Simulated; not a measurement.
# SiC/MgB2: a contact from a semiconductor to a metal, part 3 of 5

Aim: where the metal's Fermi level sits in the semiconductor's gap in SiC/MgB2, and what the stack passes. The semiconductor is SiC zinc blende(111), undoped, with its far face capped by hydrogen, and the metal is MgB2 AlB2(0001), in direct contact. After relaxation the nearest pair at the metal is B–Si at 2.68 Å, at a slant, too long for a bond. The common net has a side of 3.097 Å, which strains the semiconductor by +0.0 % and the metal by +0.9 %, against typed lattice constants near PBE's. The first steps treat the bulk crystals alone.

PBE DFT, plane waves, PAW files (the session's first sound run).

So far. Step 4 (Relaxation): The largest force component on a free atom ends at 0.018 eV/Å. The work functions of the outer faces are 3.23 and 5.84 eV.

**5. T(E) from the semiconductor into the metal, atomic planes in the barrier 6, gap between the electrodes 9.66 Å**

This step: PBE DFT, plane waves, PAW files; ballistic transmission by layer matching between semi-infinite leads.

System of this step: SiC/MgB2. The cell holds 39 atoms: 10 C, 10 Si, 12 B, 6 Mg and 1 H. Its edges and angles: a = 3.097 Å, b = 3.097 Å, c = 59.882 Å, α = 90.0°, β = 90.0°, γ = 120.0°. Regions: left electrode, 14 atoms (7 C and 7 Si); barrier, 6 atoms (3 C and 3 Si); right electrode, 18 atoms (12 B and 6 Mg). Vacuum lies along c.

The semiconductor is one lead and the metal the other. The lead's open channels mark its band edges against the Fermi level.

Contents of input.yaml:

```yaml
crystal:
  lattice:
    - [3.097, 0.0, 0.0]
    - [-1.5485, 2.6820806755, 0.0]
    - [0.0, 0.0, 59.8821100505]
  atoms:
    - { symbol: C, position: [0.66666667, 0.33333333, 0.1352657746] }
    - { symbol: Si, position: [0.0, 0.0, 0.1458216707] }
    - { symbol: C, position: [0.0, 0.0, 0.1774932851] }
    - { symbol: Si, position: [0.33333333, 0.66666667, 0.1880491812] }
    - { symbol: C, position: [0.33333333, 0.66666667, 0.2197207956] }
    - { symbol: Si, position: [0.66666667, 0.33333333, 0.2302766917] }
    - { symbol: C, position: [0.66666667, 0.33333333, 0.2619483061] }
    - { symbol: Si, position: [0.0, 0.0, 0.2725042022] }
    - { symbol: C, position: [0.0, 0.0, 0.3041758166] }
    - { symbol: Si, position: [0.33333333, 0.66666667, 0.3147317127] }
    - { symbol: C, position: [0.33333333, 0.66666667, 0.3464033271] }
    - { symbol: Si, position: [0.66666667, 0.33333333, 0.3569592232] }
    - { symbol: C, position: [0.66666667, 0.33333333, 0.3886242111] }
    - { symbol: Si, position: [0.0, 0.0, 0.3991733023] }
    - { symbol: C, position: [0.0, 0.0, 0.4308449094] }
    - { symbol: Si, position: [0.33333333, 0.66666667, 0.4413855334] }
    - { symbol: C, position: [0.33333333, 0.66666667, 0.4730652873] }
    - { symbol: Si, position: [0.66666667, 0.33333333, 0.4835794673] }
    - { symbol: C, position: [0.66666667, 0.33333333, 0.5152961437] }
    - { symbol: Si, position: [0.0, 0.0, 0.5269455926] }
    - { symbol: B, position: [0.33333333, 0.66666667, 0.5602727123] }
    - { symbol: B, position: [0.66666667, 0.33333333, 0.5607206845] }
    - { symbol: Mg, position: [0.0, 0.0, 0.5897822642] }
    - { symbol: B, position: [0.33333333, 0.66666667, 0.6190524601] }
    - { symbol: B, position: [0.66666667, 0.33333333, 0.6190524601] }
    - { symbol: Mg, position: [0.0, 0.0, 0.6483914813] }
    - { symbol: B, position: [0.33333333, 0.66666667, 0.6777305026] }
    - { symbol: B, position: [0.66666667, 0.33333333, 0.6777305026] }
    - { symbol: Mg, position: [0.0, 0.0, 0.7070695239] }
    - { symbol: B, position: [0.33333333, 0.66666667, 0.7364085452] }
    - { symbol: B, position: [0.66666667, 0.33333333, 0.7364085452] }
    - { symbol: Mg, position: [0.0, 0.0, 0.7657475665] }
    - { symbol: B, position: [0.33333333, 0.66666667, 0.7950865877] }
    - { symbol: B, position: [0.66666667, 0.33333333, 0.7950865877] }
    - { symbol: Mg, position: [0.0, 0.0, 0.824425609] }
    - { symbol: B, position: [0.33333333, 0.66666667, 0.8537646303] }
    - { symbol: B, position: [0.66666667, 0.33333333, 0.8537646303] }
    - { symbol: Mg, position: [0.0, 0.0, 0.8831036516] }
    - { symbol: H, position: [0.66666667, 0.33333333, 0.1168963484] }
kpoints:
  mp_grid: { grid: [12, 12, 1] }
scf:
  occupations: { method: fermi_dirac, width: 0.1 }
  max_iter: 150
hamiltonian:
  xc: pbe
efield:
  axis: 3
  dipole_correction: true
output:
  transmission:
    kmesh: [18, 18]
    e_range: [-2.5, 2.5]
    de: 0.05
    leads: [[5, 7], [29, 32]]
  dos: { projected: true, e_range: [-6, 5], de: 0.05 }
  write_potential: true
  write_density: true
  volumetric_format: npy
  elf: true
```

Launch:

```
$ dft run input.yaml --threads 4 --pin off --max-ram 10240MiB --backend cpu --events-out ev --progress --plain --runs-dir out
```

Numbers of over 12 decimals in the logs are rounded to 6 here.

The log of the run:

```text
[...]
Crystal: 39 atoms, lattice volume = 497.405 Å³
Basis set: ecut = 420 eV, 9681 PW (Γ)
Bands: 128, of which v1, the nominal top of the filled ones, is band 89 counted from 1 (88 counted from 0)
Symmetry: 6 space group operations
[...]
k-points: 19 of 144 (time reversal used)
[...]
SCF iter   1: F=—  HF=-22301.611532 eV  |F-HF|=—  |Δ(HF+E_count)|=         —  Δρ=3.71e-3  dr2=8.79e0  ethr=1.77e-3  p=-0.123 e·Å  D=-4.46e-2 V/Å  ΔV_dip=2.67 eV  dr2_dipole=1.51e1  V_vac-E_F(+/−)=4.14/1.44 eV  ⟨swp⟩=7.8  Hψ=12294  notcnv=0  defer=265
[...]
SCF iter  15: F=-22301.477402 eV  HF=-22301.477402 eV  |F-HF|=2.19e-8  |Δ(HF+E_count)|=   3.88e-9  Δρ=1.18e-6  dr2=3.11e-8  ethr=5.65e-11  p=-0.039 e·Å  D=-1.40e-2 V/Å  ΔV_dip=0.84 eV  dr2_dipole=3.02e-10  V_vac-E_F(+/−)=4.21/3.40 eV  ⟨swp⟩=19.7  Hψ=12113  notcnv=0
WARN: efield: at this solve's end the planar-averaged density reaches 1.61e-3 e/Å³ inside the ramp window [0.9333, 0.0667] (bound 1e-5 e/Å³); the window's nearer edge stands 3.01 Å from this solve's nearest atom along the axis. Its work functions, free energy, forces, stress, dipole, levels and responses can be off, and this figure does not tell by how much. The cell may have no vacuum along `efield.axis`. A short vacuum, a low `basis.ecutwfc` or `basis.ecutrho_ratio` and negative occupations (`scf.occupations.method`) can put density there. See the manual's quickstart, § The vacuum guard
SCF 1 converged in 15 iterations: F = -22301.477402 eV  dr2 = 3.11e-8
[...]
transmission: 162 of 1591 steps passed
transmission: 322 of 1591 steps passed
[...]
transmission: 1591 of 1591 steps passed
WARN: The output density's exchange-correlation potential varies sharply where the density is thin. Do not read a vacuum level from v_tot or v_xc, or from such a field of the output density. On a cell that repeats whose density bears no net charge and no dipole along the vacuum's axis use v_es (v_loc + v_h of the components); under efield.dipole_correction with no amplitude use v_es + v_field, which holds any externa [...]
SCF converged after 15 iterations
Free energy (F): -22301.477402 eV
[...]
Internal energy: -22301.317519 eV  (E = F + TS)
E sigma→0 (E₀):  -22301.397461 eV
Entropy (-TS):   -0.159883 eV (-4.100 meV/atom)
Fermi energy:    6.715446 eV
Dipole field:    D = -0.014024 V/Å  (p = -0.038550 e·Å, saw-weighted, corrected)
Work function:   Φ+ = 4.2156 eV (in doubt: plateau slope 1.8e-1 eV/Å)   Φ− = 3.4036 eV
[...]
Vacuum region:   at the solve's end the planar-averaged density reaches 1.61e-3 e/Å³ inside the ramp window [0.9333, 0.0667] (bound 1e-5 e/Å³)
[...]
--- Band table (eV; the first three rows and the last of 19) ---
  k-point 0: bands = [... 85 lower, 7.3562, 7.3562, 7.4291, 7.4291, 8.8901, 9.4078, 9.6020, 10.2896, ... 35 higher]
  k-point 1: bands = [... 85 lower, 6.8976, 6.9939, 7.0708, 7.1373, 8.9883, 9.5314, 9.6977, 10.3746, ... 35 higher]
  k-point 2: bands = [... 85 lower, 6.2804, 6.3813, 6.4572, 6.5024, 9.2642, 9.8788, 9.8943, 10.4185, ... 35 higher]
  k-point 18: bands = [... 85 lower, 5.3298, 5.9095, 6.0054, 6.6593, 6.8421, 7.2904, 7.4442, 7.7041, ... 35 higher]
--- Transmission ---
  basis      : 73 plane waves across, 43 finite elements along
  points     : 37, standing for a mesh of 18 x 18
  energies   : 101 from -2.500000 to 2.500000 eV about the Fermi level, 0.050000 eV apart; the leads are filled to 0.000000 eV, and channels, transmission and decay are at 0.000000 eV
  crystal 0  : C1Si1, at the sites [5, 7], period 2.5287 Å, over 24.02 Å; its Hamiltonian steps by up to 1.8 meV
    offset         : up to 0.0000 Å between an atom of the period and one for which it stands
    channels       : 0.000000e0 a spin
    conductance    : none, the energies end too early or step too widely for 300 K: set another output.transmission.e_range or a lower de, or, where they end at an eighth of basis.ecutwfc, a higher one
    slowest decay  : 0.1882 /Å at (0.5000, 0.0000)
  crystal 1  : Mg1B2, at the sites [29, 32], period 3.5138 Å, over 18.74 Å; its Hamiltonian steps by up to 32.0 meV: too much for a lead, lay more layers or, if its atoms are ordered, name the step of that order
[...]
channels       : 7.901235e-1 a spin
[...]
slowest decay  : 0.1129 /Å at (0.3333, 0.1111)
  junction   : crystal 0 to crystal 1, 19.48 to 42.04 Å
    transmission   : 0.000000e0 a spin
[...]
```

Wall time 2.5 min (4 threads of Arm Neoverse V2, shared host); peak memory 2.4 GiB.

In the SCF lines HF is the Harris–Foulkes energy and dr2 the Hartree energy of the density residual, in eV; the loop may stop once dr2 is under the threshold and the program's other checks hold. Hψ counts applications of the Hamiltonian.

Numbers from this step:

```
free energy                                         : -22301.4774 eV
Fermi energy                                        : 6.715 eV
level to which the leads are filled                 : 0 eV from the Fermi level
transmission at the Fermi level (a spin, zone mean) : 0
channels of the lower lead                          : 0
channels of the upper lead                          : 0.7901
potential step in the lower lead                    : 1.8 meV
potential step in the upper lead                    : 32 meV
```

One spin. Table of transmission, zone mean by energy, zero at the Fermi level:

```
energy (eV)  transmission, zone mean
     -2.400                    0.376
     -2.350                    0.422
     -2.200                    0.385
     -2.000                    0.275
     -1.900                    0.335
     -1.800                    0.286
     -1.600                    0.143
     -1.400                   0.0746
     -1.200                   0.0295
     -1.000                   0.0126
     -0.800                        0
     -0.600                        0
     -0.400                        0
     -0.200                        0
      0.000                        0
      0.200                        0
      0.400                        0
      0.600                   2.4e-4
      0.800                  0.00579
      1.000                   0.0125
      1.200                   0.0342
      1.400                   0.0490
      1.600                   0.0676
      1.800                    0.101
      2.000                    0.116
      2.200                    0.129
      2.400                    0.161
```

One spin. Open channels, zone mean against energy, zero at the Fermi level:

```
energy (eV)  lower lead  upper lead
     -2.400        1.56       0.935
     -2.200        1.41       0.991
     -2.000        1.30       0.926
     -1.800       0.972       0.948
     -1.600        0.75       0.873
     -1.400       0.509       0.836
     -1.200       0.361       0.827
     -1.000       0.157       0.827
     -0.800           0       0.846
     -0.600           0       0.790
     -0.400           0       0.772
     -0.200           0       0.827
      0.000           0       0.790
      0.200           0       0.753
      0.400           0       0.657
      0.600     0.00926       0.657
      0.800      0.0648       0.596
      1.000      0.0648       0.577
      1.200       0.139       0.577
      1.400       0.176       0.596
      1.600       0.213       0.633
      1.800       0.306       0.633
      2.000       0.343       0.716
      2.200       0.435       0.753
      2.400       0.528       0.809
```

Projected DOS an atom over height of the atomic layer and energy from the Fermi level. Layers: H C Si C Si C Si C Si C Si C Si C Si C Si C Si C Si B2 Mg B2 Mg B2 Mg B2 Mg B2 Mg B2 Mg; projections on atoms miss part of the total, and the computed bands can run out at the top of the range; a column is the mean of 3 neighbouring layers, the last of those left over.

Ten even steps from '0' (0.000 states/eV) to '9' (0.658 states/eV), each cell a mean:
```
44545442222
34545331221
23434331112
22222232111
11212142111
01111121111
00101121012
00000021011
00000011011
00000002123
00000013233
00000014243
23242435242
36474645253
59696855363
59696954253
59796964242
49797963242
48676753242
45565653232
55555653132
44454432121
```
Columns: height of the atomic layer (Å) from 7.94 to 51.1 (not evenly spaced); rows upwards: energy from the Fermi level (eV) from -6 to 5.

Electrostatic potential energy in the ca plane at fractional y = 0.333, with atoms of C and Si and B and H within 0.2 Å of it. With pseudopotentials it is smooth inside the atoms' cores, unlike the true potential.

Ten even steps from '0' (-47 eV) to '9' (11 eV), each cell a mean:
```
99999999999999999999987889999998999975568987
99999999999999999986741379999999999840026731
99999999999999999961410169999999999730005610
99999999999999999987751489999999999851027841
99999999999999999999998889999988999986578988
99999999999999999999998878999887899998899998
99999999999999999999998777899877899999999998
99999999999999999999998888999888899998899998
```
Columns run along c (16.0 Å, from fractional 0.00 to 0.27 of the cell; values clipped at the 3rd and 97th percentile), rows up along a (3.1 Å). Atoms in or near the plane, at fractional coordinates: C at (0.14, 0.67), Si at (0.23, 0.67), C at (0.26, 0.67), H at (0.12, 0.67).

ELF in the ca plane at fractional y = 0.333, with atoms of C and Si and B and H within 0.2 Å of it. It is the smooth field of the valence electrons, not physical close to the nuclei.

Ten even steps from '0' (0.01) to '9' (0.91), each cell a mean:
```
42124786456789852468886311478887621257888752
10013432389746741343356422565236642356424653
00012213399613631220025423562004642355101553
11013542379757741354456422565446642356545653
53124786446789852478886311478887621257888752
85335787411356644467775100157776410036777630
95345676310134434555554100146665300025666520
85235787422467643467775200257776410036777630
```
Columns run along c (16.0 Å, from fractional 0.44 to 0.71 of the cell), rows up along a (3.1 Å). Atoms in or near the plane, at fractional coordinates: Si at (0.48, 0.67), C at (0.52, 0.67), B at (0.56, 0.67), B at (0.62, 0.67), B at (0.68, 0.67).

Valence density in the ca plane at fractional y = 0.333, with atoms of C and Si and B and H within 0.2 Å of it. It is the smooth field of the valence electrons, not physical close to the nuclei.

Ten even steps from '0' (0.0 e/Å³) to '9' (1.8 e/Å³), each cell a mean:
```
00000000000000000001134421001111000122211234
00000000000000000014579841000000000111113479
00000000000000000028999841000000000110013699
00000000000000000013468731000000000111112468
00000000000000000000124421001111000122211134
00000000000000000000011211112332111122110012
00000000000000000000001111112443111222100001
00000000000000000000012211112332111122110012
```
Columns run along c (16.0 Å, from fractional 0.00 to 0.27 of the cell), rows up along a (3.1 Å). Atoms in or near the plane, at fractional coordinates: C at (0.14, 0.67), Si at (0.23, 0.67), C at (0.26, 0.67), H at (0.12, 0.67).

The semiconductor's channels close between -0.85 and +0.60 eV. In the worse lead the potential repeats within 32 meV, which the program flags as too much for a lead, so the metal lead, which has this step, is on the short side. At one or more of this run's solves the program warned of density in the dipole ramp over its bound, where dipole, forces and levels can be off.

[end of part 3 of 5]

[Logs are printed without paths, hosts, clocks, repeated set-up lines and the standing remarks that a program may print on its own settings, such as how far it seeks lower states.]

[Hosts, paths, dates, database ids (printed as entryN), source tags and the programs' standing remarks are cut or masked in the printed files.]
